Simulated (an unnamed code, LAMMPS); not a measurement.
# A ladder of settings on Zn2+ PF6- in dimethyl sulfoxide and tetrahydrofuran and trimethyl phosphate at 330 K (145 atoms), part 3 of 4

Aim: see how far forces, energy, pressure and gap of Zn2+ PF6- in dimethyl sulfoxide and tetrahydrofuran and trimethyl phosphate at 330 K (145 atoms) move when the settings change, and what each change costs. A setting counts as converged where the r.m.s. difference of forces stays under 1 % of the r.m.s. force.

unnamed code; Kohn-Sham DFT, PBE+D4, PAW (set soft_2), plane waves.

The cell: 29 C, 19 O, 5 P, 75 H, 4 S, 12 F and 1 Zn. The network of contacts between molecules at the start is that of the classical potential that made the cell. The density was typed from a rule of thumb and may lie off the real one at this temperature. Only the Γ point is sampled in the main run, in a cell whose shortest periodic width is 12 Å.

So far. Step 9 (Functional LDA (no dispersion)): Forces differ from the reference by 280 meV/Å r.m.s., 30 % of their size; the pressure by -2.4 GPa and the gap by -0.15 eV. Step 10 (K-mesh 2×2×2): Forces differ from the reference by 0.96 meV/Å r.m.s., 0.10 % of their size, well within a tolerance of 1 %; the energy by -0.063 meV/atom. It took 1.7 min and 11 cycles; the reference's time can't be set against it, since the two runs asked for unlike analyses.

## 11. Dispersion D3(BJ)

One dispersion term is swapped for another; the reference holds D4. Such a term doesn't depend on the density, so the levels stay.

This step: Kohn-Sham DFT, PBE+D3(BJ), PAW (set soft_2), plane waves (unnamed code).

The input, input.yaml:

```yaml
crystal:
  lattice:
    - [11.87331, 0.0, 0.0]
    - [0.0, 11.87331, 0.0]
    - [0.0, 0.0, 11.87331]
  atoms:
    [... the 145 atom lines of step 3 ...]
kpoints:
  mp_grid: { grid: [1, 1, 1] }
hamiltonian:
  xc: pbe
  dispersion: d3bj
scf:
  occupations: { method: fixed }
output:
  forces: true
  stress: true
  populations: true
  dos:
    method: { smearing: { sigma: 0.15 } }
    de: 0.1
    projected: { site_lists: { C: [C], F: [F], H: [H], O: [O], P: [P] } }
  eigenvalues: true
```

Command:

```bash
> dft run input.yaml --threads 8 --pin off --max-ram 15872MiB --backend cpu --events-out ev --progress --plain --runs-dir out
```

Numbers of over 12 decimals in the logs are rounded to 6 here.

Log:

```text
[...]
Crystal: 145 atoms, lattice volume = 1673.846 Å³
Basis set: ecut = 420 eV, 32675 PW (Γ), exchange–correlation on 160×160×160 points (8 copies of the dense FFT grid, shifted against one another)
Bands: 370, of which v1, the nominal top of the filled ones, is band 225 counted from 1 (224 counted from 0)
Symmetry: 1 space group operations
[...]
k-points: 1
[...]
SCF iter   1: F=—  HF=-39668.626372 eV  |F-HF|=—  |Δ(HF+E_count)|=         —  Δρ=5.85e-3  dr2=1.11e0  ethr=1.77e-3  ⟨swp⟩=6.0  Hψ=1433  notcnv=0  defer=142
[...]
SCF iter  10: F=—  HF=-39668.234215 eV  |F-HF|=—  |Δ(HF+E_count)|=   2.18e-7  Δρ=3.52e-6  dr2=2.26e-7  ethr=3.45e-10  ⟨swp⟩=3.0  Hψ=463  notcnv=0  defer=143
SCF iter  11: F=-39668.234215 eV  HF=-39668.234215 eV  |F-HF|=2.60e-8  |Δ(HF+E_count)|=   3.08e-8  Δρ=1.81e-6  dr2=5.22e-8  ethr=2.22e-11  ⟨swp⟩=24.0  Hψ=3319  notcnv=0
SCF 1 converged in 11 iterations: F = -39668.234215 eV  dr2 = 5.22e-8
[...]
SCF converged after 11 iterations
Free energy (F): -39668.234215 eV
[...]
Internal energy: -39668.234215 eV  (E = F + TS)
E sigma→0 (E₀):  -39668.234215 eV
Fermi energy:    0.373408 eV
[...]
Σ components = -39668.234215   (vs F -39668.234215, Δ=0.00e0)
--- Forces (eV/Å), atoms counted from 1 ---
  atom   1  C     -0.87414515    -0.20072456     1.24833483
  atom   2  O      1.31524536    -0.37601212    -0.13145765
  atom   3  P     -0.81516162    -1.22473177     1.29827741
  atom   4  O      1.55377482     2.98030002    -1.77058770
[...]
atom 145  Zn     0.63366871     1.41602641     0.67875237
  max |Σ_I F_I| component: 1.62e-4 eV/Å
--- Stress (GPa, compression-positive) ---
        1.867729       0.275434      -0.189705
        0.275434       2.924870       0.843056
       -0.189705       0.843056       2.282466
  P = ⅓ Tr σ = 2.3584 GPa (23.584 kbar)
--- Band table (eV) ---
[...]
--- Löwdin populations: 145 sites ---
  site symbol       q [e]
     0      C      4.1891
     1      O      6.5152
     2      P      2.9009
[...]
144     Zn     10.4066
  spilling = 0.014898 (of n_electrons = 450.000000)
```

Elapsed: 12 s, on 8 threads of Arm Neoverse V2, shared host; peak memory 2.2 GiB.

Forces differ from the reference by 3.9 meV/Å r.m.s., 0.41 % of their size; the pressure by -0.038 GPa.

## 12. Another try, on a changed input

The input is spoilt on purpose; the run shows how that looks.

This step: Kohn-Sham DFT, PBE+D4, PAW (set soft_2), plane waves (unnamed code).

input.yaml, the sections that differ from step 11:

```yaml
hamiltonian:
  xc: pbe
  dispersion: d4
scf:
  occupations: { method: fermi_dirac, width: 2.0 }
  max_iter: 80
output:
  forces: true
# crystal, kpoints: as in step 11
```

Log:

```text
band count auto-derived: 867, from the close of a first SCF at 370 (N_el = 450.0; filled up to band 225; 370 by the electrons, moments and atoms)
[...]
Crystal: 145 atoms, lattice volume = 1673.846 Å³
Basis set: ecut = 420 eV, 32675 PW (Γ), exchange–correlation on 160×160×160 points (8 copies of the dense FFT grid, shifted against one another)
Bands: 370, of which v1, the nominal top of the filled ones, is band 225 counted from 1 (224 counted from 0)
Symmetry: 1 space group operations
[...]
k-points: 1
[...]
SCF iter   1: F=—  HF=-39745.828207 eV  |F-HF|=—  |Δ(HF+E_count)|=         —  Δρ=3.30e-2  dr2=3.09e1  ethr=1.77e-3  ⟨swp⟩=10.0  Hψ=1938  notcnv=0
[...]
SCF iter  10: F=-39740.520868 eV  HF=-39740.520868 eV  |F-HF|=7.52e-9  |Δ(HF+E_count)|=   2.41e-8  Δρ=7.24e-7  dr2=7.50e-9  ethr=2.22e-11  ⟨swp⟩=4.0  Hψ=910  notcnv=0
SCF 1, on 370 bands, converged in 10 iterations: F = -39740.520868 eV; the run's SCF on all bands comes behind
[...]
The result of the SCF on 370 bands, without a stress, told ahead of the SCF on all bands, whose result is the run's:
SCF converged after 10 iterations
Free energy (F): -39740.520868 eV
[...]
Internal energy: -39512.544019 eV  (E = F + TS)
E sigma→0 (E₀):  -39626.532444 eV
Entropy (-TS):   -227.976850 eV (-1572.254 meV/atom)
Fermi energy:    1.274640 eV
[...]
--- Forces (eV/Å), atoms counted from 1 ---
  atom   1  C     -1.23993441     0.32685685     0.60004180
  atom   2  O      0.41032541     0.56554092    -1.64774885
  atom   3  P     -0.34914148    -0.44661741     0.56743226
  atom   4  O     -0.55181622     0.13751895     0.31670035
  atom   5  O     -0.43024107    -1.42525722    -0.31219090
  atom   6  C      0.66584900     1.01016344     1.00725080
  atom   7  O      0.25950056     1.13481014    -0.02089465
  atom   8  C      0.81654907    -0.47934412    -0.38603308
  atom   9  H     -0.56507743     0.30362967     0.35922787
  atom  10  H     -0.10081009     0.19855132    -0.09188753
  atom  11  H      0.26616434    -0.36940087    -0.10189922
  atom  12  H      0.09944760     0.57553406    -0.10909864
  atom  13  H      1.31791373    -0.67295371    -1.91046916
  atom  14  H      0.03047475     0.33966000     0.18951706
[...]
atom 144  F      0.50329049    -1.21002342     0.78547248
  atom 145  Zn     0.50800749     1.32086906     0.69747540
  max |Σ_I F_I| component: 5.36e-5 eV/Å
--- Band table (eV) ---
[...]
Of that result alone: the bands leave out some 9.247e-2 electrons a cell, over the threshold 1e-3 (by scf.eigensolver.empty_state_threshold): the first level above them, at 10.8571 eV, would hold 1.647e-2 of 2 at k-index 0, k = (0.0000, 0.0000, 0.0000) — in the run's first SCF, on fewer bands than the run's own 867
Bands: 867, of which v1, the nominal top of the filled ones, is band 225 counted from 1 (224 counted from 0)
[...]
iter 1 solved again at ethr=3.32e-6 eV; its pass at ethr=3.10e-3 eV (dr2=1.49e-2 eV) is discarded
[...]
SCF iter   7: F=-39742.147507 eV  HF=-39742.147507 eV  |F-HF|=4.66e-10  |Δ(HF+E_count)|=   2.26e-7  Δρ=5.85e-7  dr2=6.95e-9  ethr=2.22e-11  ⟨swp⟩=13.0  Hψ=2944  notcnv=0
SCF 2 converged in 7 iterations: F = -39742.147507 eV  dr2 = 6.95e-9
SCF converged after 17 iterations (10 of them on 370 bands)
Free energy (F): -39742.147507 eV
[...]
Internal energy: -39503.334694 eV  (E = F + TS)
E sigma→0 (E₀):  -39622.741101 eV
Entropy (-TS):   -238.812813 eV (-1646.985 meV/atom)
Fermi energy:    1.203324 eV
[...]
--- Forces (eV/Å), atoms counted from 1 ---
  atom   1  C     -1.21012606     0.32528856     0.59198012
  atom   2  O      0.42882113     0.54431459    -1.65098361
  atom   3  P     -0.33548704    -0.42574471     0.56402326
  atom   4  O     -0.54572052     0.15232868     0.30458251
  atom   5  O     -0.44011275    -1.43042659    -0.30009331
  atom   6  C      0.63190161     0.98782393     1.00567660
  atom   7  O      0.25296848     1.13260493    -0.04006884
  atom   8  C      0.82327930    -0.47912396    -0.42438749
  atom   9  H     -0.57271166     0.30419703     0.39477038
  atom  10  H     -0.12566381     0.18162206    -0.09878845
  atom  11  H      0.25515387    -0.34376923    -0.10833891
  atom  12  H      0.12871421     0.58149311    -0.08812310
  atom  13  H      1.33855412    -0.68383533    -1.93188306
  atom  14  H      0.01675252     0.36472143     0.18398333
[...]
atom 144  F      0.50883442    -1.23541919     0.79526388
  atom 145  Zn     0.50756248     1.32066165     0.68753334
  max |Σ_I F_I| component: 5.33e-5 eV/Å
--- Band table (eV) ---
[...]
```

It took 40 s on 8 threads; peak memory 3.7 GiB; 5.2 min of CPU time.

The run converged on the changed input; its numbers don't describe the system as set up.

The fault in the input: a smearing of electronvolts (scf.occupations.method = "fermi_dirac" and scf.occupations.width = 2.0). The fix is to set scf.occupations.method back to "fixed" and take out scf.occupations.width.

Against the plane-wave single point:

| Property | Result |
| --- | --- |
| r.m.s. difference of force components | 852.8 meV/Å |
| longest difference of force vectors | 4479 meV/Å |
| force difference over r.m.s. force | 90.31 % |

## 13. Another setting: scf.initial_density.chi_scale = 0.3

Changed here: scf.initial_density.chi_scale = 0.3.

input.yaml, the sections that differ from step 12:

```yaml
scf:
  occupations: { method: fixed }
  initial_density: { chi_scale: 0.3 }
output:
  forces: true
  stress: true
  populations: true
  dos:
    method: { smearing: { sigma: 0.08 } }
    de: 0.1
    projected: { site_lists: { C: [C], F: [F], H: [H], O: [O], P: [P] } }
  eigenvalues: true
# crystal, kpoints, hamiltonian: as in step 12
```

Log:

```text
[...]
Crystal: 145 atoms, lattice volume = 1673.846 Å³
Basis set: ecut = 420 eV, 32675 PW (Γ), exchange–correlation on 160×160×160 points (8 copies of the dense FFT grid, shifted against one another)
Bands: 370, of which v1, the nominal top of the filled ones, is band 225 counted from 1 (224 counted from 0)
Symmetry: 1 space group operations
[...]
k-points: 1
[...]
SCF iter   1: F=—  HF=-41442.160997 eV  |F-HF|=—  |Δ(HF+E_count)|=         —  Δρ=4.54e-1  dr2=1.32e4  ethr=3.10e-3  ⟨swp⟩=6.0  Hψ=1666  notcnv=0  defer=142
[...]
SCF iter  18: F=—  HF=-39668.173071 eV  |F-HF|=—  |Δ(HF+E_count)|=   9.86e-8  Δρ=2.98e-6  dr2=1.32e-7  ethr=2.32e-10  ⟨swp⟩=3.0  Hψ=492  notcnv=0  defer=143
SCF iter  19: F=-39668.173071 eV  HF=-39668.173071 eV  |F-HF|=5.66e-9  |Δ(HF+E_count)|=   2.13e-8  Δρ=9.95e-7  dr2=1.44e-8  ethr=2.22e-11  ⟨swp⟩=32.0  Hψ=5027  notcnv=0
SCF 1 converged in 19 iterations: F = -39668.173071 eV  dr2 = 1.44e-8
[...]
SCF converged after 19 iterations
Free energy (F): -39668.173071 eV
[...]
Internal energy: -39668.173071 eV  (E = F + TS)
E sigma→0 (E₀):  -39668.173071 eV
Fermi energy:    0.373430 eV
[...]
Σ components = -39668.173071   (vs F -39668.173071, Δ=0.00e0)
--- Forces (eV/Å), atoms counted from 1 ---
  atom   1  C     -0.86413793    -0.20794580     1.24615098
  atom   2  O      1.31626639    -0.38185145    -0.12938813
  atom   3  P     -0.81799421    -1.23673305     1.29764580
  atom   4  O      1.55827616     2.97185228    -1.77563915
[...]
atom 145  Zn     0.62972613     1.41277772     0.67053809
  max |Σ_I F_I| component: 9.79e-5 eV/Å
--- Stress (GPa, compression-positive) ---
        1.905133       0.273965      -0.191143
        0.273965       2.965835       0.848826
       -0.191144       0.848826       2.318473
  P = ⅓ Tr σ = 2.3965 GPa (23.965 kbar)
--- Band table (eV) ---
[...]
--- Löwdin populations: 145 sites ---
  site symbol       q [e]
     0      C      4.1891
     1      O      6.5152
     2      P      2.9009
[...]
144     Zn     10.4066
  spilling = 0.014898 (of n_electrons = 450.000000)
```

Run time: 26 s. Hardware: 8 threads; peak memory 2.2 GiB; 3.2 min of CPU time.

Forces differ from the reference by 0.019 meV/Å r.m.s., 0.0021 % of their size, well within a tolerance of 1 %. It took 26 s and 19 cycles; the reference's time can't be set against it, since the two runs asked for unlike analyses.

## 14. What each setting buys

Each row is set against the plane-wave reference (Kohn-Sham DFT, PBE+D4, PAW (set soft_2), plane waves; r.m.s. force component 0.944 eV/Å). Energies are set beside the reference only for runs with its functional, potentials and electron count. The program adds a Pulay correction for the finite basis to its stress, so pressure follows the cutoff otherwise than in a code without one. Times are for 8 threads of Arm Neoverse V2, shared host. The reference's time includes grids, which some other runs skip.

| run | Δ force, r.m.s. (meV/Å) | share of r.m.s. force (%) | Δ energy (meV/atom) | Δ pressure (GPa) | Δ gap (eV) | cycles | time | host memory (GiB) |
| --- | --- | --- | --- | --- | --- | --- | --- | --- |
| reference | - | - | - | - | - | 11 | 14 s | 2.2 |
| support functions medium | 5.38 | 0.569 | -4.28 | -0.0256 | 6.0e-4 | 21 | 1.8 min | 4.0 |
| cutoff 600 eV | 4.79 | 0.508 | -3.34 | -0.0221 | 8.0e-4 | 11 | 19 s | 3.4 |
| accuracy high | 0.013 | 0.0014 | 0 | 0 | 0 | 14 | 15 s | 2.3 |
| functional r2SCAN+D4 (500 eV) | 194 | 20.5 | - | -2.08 | 0.537 | 11 | 32 s | 4.7 |
| support functions high | 5.23 | 0.553 | -4.35 | -0.0289 | 7.0e-4 | 24 | 6.9 min | 14 |
| functional LDA (no dispersion) | 280 | 29.7 | - | -2.36 | -0.147 | 11 | 12 s | 2.0 |
| k-mesh 2×2×2 | 0.965 | 0.102 | -0.0626 | 0.001 | 0.0017 | 11 | 1.7 min | 12 |
| dispersion D3(BJ) | 3.91 | 0.414 | - | -0.0381 | 0 | 11 | 12 s | 2.2 |
| scf.initial_density.chi_scale = 0.3 | 0.019 | 0.0021 | 0 | 0 | 0 | 19 | 26 s | 2.2 |

## 15. What the reference run shows

The comparisons rest on this run, so its electronic structure is set out here.

Neighbours are counted within 1.34 Å (H-C), 1.85 Å (C-C), 1.73 Å (C-O), 2.21 Å (C-S), 2.11 Å (O-P), 1.93 Å (O-S), 2.43 Å (O-Zn), 2.00 Å (F-P), 2.38 Å (F-Zn).

Length of the force by element and coordination:

| element | coordination | atoms | mean length of the force (eV/Å) | spread | least | most |
| --- | --- | --- | --- | --- | --- | --- |
| C | all | 29 | 1.73 | 0.760 | 0.679 | 3.27 |
| F | all | 12 | 1.28 | 0.701 | 0.409 | 2.59 |
| F | 1 | 11 | 1.34 | 0.707 | 0.409 | 2.59 |
| F | 2 | 1 | 0.673 | 0 | 0.673 | 0.673 |
| H | all | 75 | 0.980 | 0.555 | 0.0977 | 3.16 |
| O | all | 19 | 2.20 | 1.35 | 0.695 | 6.34 |
| O | 1 | 3 | 1.15 | 0.629 | 0.695 | 2.04 |
| O | 2 | 15 | 2.36 | 1.39 | 0.845 | 6.34 |
| O | 3 | 1 | 2.88 | 0 | 2.88 | 2.88 |
| P | all | 5 | 2.04 | 0.852 | 0.907 | 3.55 |
| P | 4 | 3 | 1.59 | 0.485 | 0.907 | 1.97 |
| P | 6 | 2 | 2.70 | 0.849 | 1.85 | 3.55 |
| S | all | 4 | 1.56 | 0.339 | 1.01 | 1.90 |
| Zn | all | 1 | 1.69 | 0 | 1.69 | 1.69 |

Löwdin charges by element and coordination (they lack the spilled electrons, 0.046 e an atom on average):

| element | coordination | atoms | mean charge (e) | spread | least | most |
| --- | --- | --- | --- | --- | --- | --- |
| C | all | 29 | -0.306 | 0.194 | -0.617 | -0.0574 |
| F | all | 12 | -0.480 | 0.0092 | -0.493 | -0.462 |
| F | 1 | 11 | -0.482 | 0.0076 | -0.493 | -0.467 |
| F | 2 | 1 | -0.462 | 0 | -0.462 | -0.462 |
| H | all | 75 | 0.204 | 0.0213 | 0.163 | 0.253 |
| O | all | 19 | -0.605 | 0.171 | -0.855 | -0.354 |
| O | 1 | 3 | -0.793 | 0.0117 | -0.805 | -0.778 |
| O | 2 | 15 | -0.58 | 0.164 | -0.855 | -0.354 |
| O | 3 | 1 | -0.410 | 0 | -0.410 | -0.410 |
| P | all | 5 | 2.23 | 0.173 | 2.05 | 2.44 |
| P | 4 | 3 | 2.09 | 0.0297 | 2.05 | 2.12 |
| P | 6 | 2 | 2.44 | 4.0e-4 | 2.44 | 2.44 |
| S | all | 4 | 1.21 | 0.0242 | 1.17 | 1.24 |
| Zn | all | 1 | 1.59 | 0 | 1.59 | 1.59 |

States in the cell by windows of 1 eV, zero at the Fermi level; the larger projections on atomic orbitals stand beside the total:

| from (eV) | to (eV) | total | C p | O p | H s | F p |
| --- | --- | --- | --- | --- | --- | --- |
| -10 | -9 | 15.4 | 3.9 | 1.7 | 3.4 | 0.2 |
| -9 | -8 | 23.0 | 4.8 | 7.1 | 2.1 | 3.8 |
| -8 | -7 | 33.8 | 11.7 | 6.8 | 4.6 | 5.3 |
| -7 | -6 | 47.4 | 18.1 | 10.4 | 8.4 | 5.2 |
| -6 | -5 | 51.4 | 15.8 | 7.3 | 7.8 | 13.9 |
| -5 | -4 | 38.7 | 11.3 | 7.0 | 6.6 | 9.1 |
| -4 | -3 | 53.9 | 13.1 | 13.9 | 6.8 | 14.9 |
| -3 | -2 | 42.8 | 6.5 | 17.2 | 4.4 | 11.8 |
| -2 | -1 | 11.8 | 1.5 | 7.5 | 1.0 | 0.0 |
| -1 | 0 | 7.6 | 0.9 | 4.8 | 0.8 | 0.0 |
| 0 | 1 | 0.7 | 0.1 | 0.4 | 0.0 | 0.0 |
| 1 | 3 | 0.0 | 0.0 | 0.0 | 0.0 | 0.0 |
| 3 | 4 | 11.3 | 1.6 | 0.9 | 1.7 | 0.0 |
| 4 | 5 | 23.6 | 3.4 | 1.7 | 4.6 | 0.1 |

With fixed occupations the program's Fermi level is the highest filled level; weight inside the gap is the broadening of levels at its edges.

Between -26 and -10 eV lie 120 more states.

Not all projections were asked for or kept, so they needn't add up to the total.

The levels nearest the highest filled one (over half full), pooled over k-points and spins:

| level less the highest filled one (eV) | occupation |
| --- | --- |
| -1.32 | 2 |
| -1.05 | 2 |
| -0.763 | 2 |
| -0.567 | 2 |
| -0.455 | 2 |
| 0 | 2 |
| 3.40 | 0 |
| 3.64 | 0 |
| 3.77 | 0 |
| 3.90 | 0 |
| 3.92 | 0 |
| 3.98 | 0 |

Electrostatic potential energy in the ac plane at fractional y = 0.117, with atoms of O and H and S and C and F within 0.2 Å of it. With pseudopotentials it is smooth inside the atoms' cores, unlike the true potential.

Ten even steps from '0' (-33 eV) to '9' (7 eV), each cell a mean:
```
999999999999999999999999999999999
999999999999999999999999999999999
999999889999999999999999999999999
999993128999999999999999999999999
999981006999999999988999999999999
999997469999997788712899999999999
899999999999997564445899988887656
489999999999999874478999742474000
179999999999999863268998500052010
589999999999999830028999721375100
179999999999999961149999735898720
069999999999999998899999878999810
699999999999999999999999999999974
999999999999999999999999999999999
999999999999999999998789999999999
999989999999999999998889999999999
999999999999999999999899999999999
999999999999999999999999999999999
999999999999999999999889999999999
999999999999999999998867899999999
999999999999999999987525899999999
999999999999999999987536899999999
999999999999999999874678999999999
999999999999999999986789999999999
```
Columns run along a (11.9 Å; values clipped at the 3rd and 97th percentile), rows up along c (11.9 Å). Atoms in or near the plane, at fractional coordinates: O at (0.54, 0.59), H at (0.60, 0.75), S at (0.95, 0.64), C at (0.79, 0.64), O at (0.98, 0.52), F at (0.19, 0.81).

Valence density in the ac plane at fractional y = 0.117, with atoms of O and H and S and C and F within 0.2 Å of it. It is the smooth field of the valence electrons, not physical close to the nuclei.

Ten steps, logarithmic in the rise over the least value, from '0' (0.00 × 1e0 e/Å³) to '9' (9.45 × 1e0 e/Å³), each cell a mean:
```
012211123321000000000000000000000
012211112210000000000000000000000
011123432100000000000000000000000
000147874200000000000000000000000
000148985200001111222100000000000
100125653100012333455210000000111
310001110000013445554211223222344
421000000000012345542112355544545
431000000000001246653112466655534
531000000000111368874112466544556
752000000000001357763101355322478
852100000000000123321001232112479
531000000000000000000000000001356
110000000000000000000100000000112
000011100000000000012211000000000
000111100000000000012221000000000
000001000000000000001110000000000
000000000000000000000000000000000
000000000000000000001121100000000
000000000000000000012344210000000
000000000000000000013565310000000
000000000000000000124554310000000
000000001100000000134432100000000
001100012221000000023321000000000
```
Columns run along a (11.9 Å), rows up along c (11.9 Å). Atoms in or near the plane, at fractional coordinates: O at (0.54, 0.59), H at (0.60, 0.75), S at (0.95, 0.64), C at (0.79, 0.64), O at (0.98, 0.52), F at (0.19, 0.81).

Mean Löwdin charges: C -0.31, F -0.48, H +0.20, O -0.60, P +2.23, S +1.21 e (they miss 1.5 % of the electrons, so they add up to more than the cell's charge).

[end of part 3 of 4]

[Logs are printed without paths, hosts, clocks, repeated set-up lines and the standing remarks that a program may print on its own settings, such as how far it seeks lower states.]

[Hosts, paths, dates, database ids (printed as entryN), source tags and the programs' standing remarks are cut or masked in the printed files.]
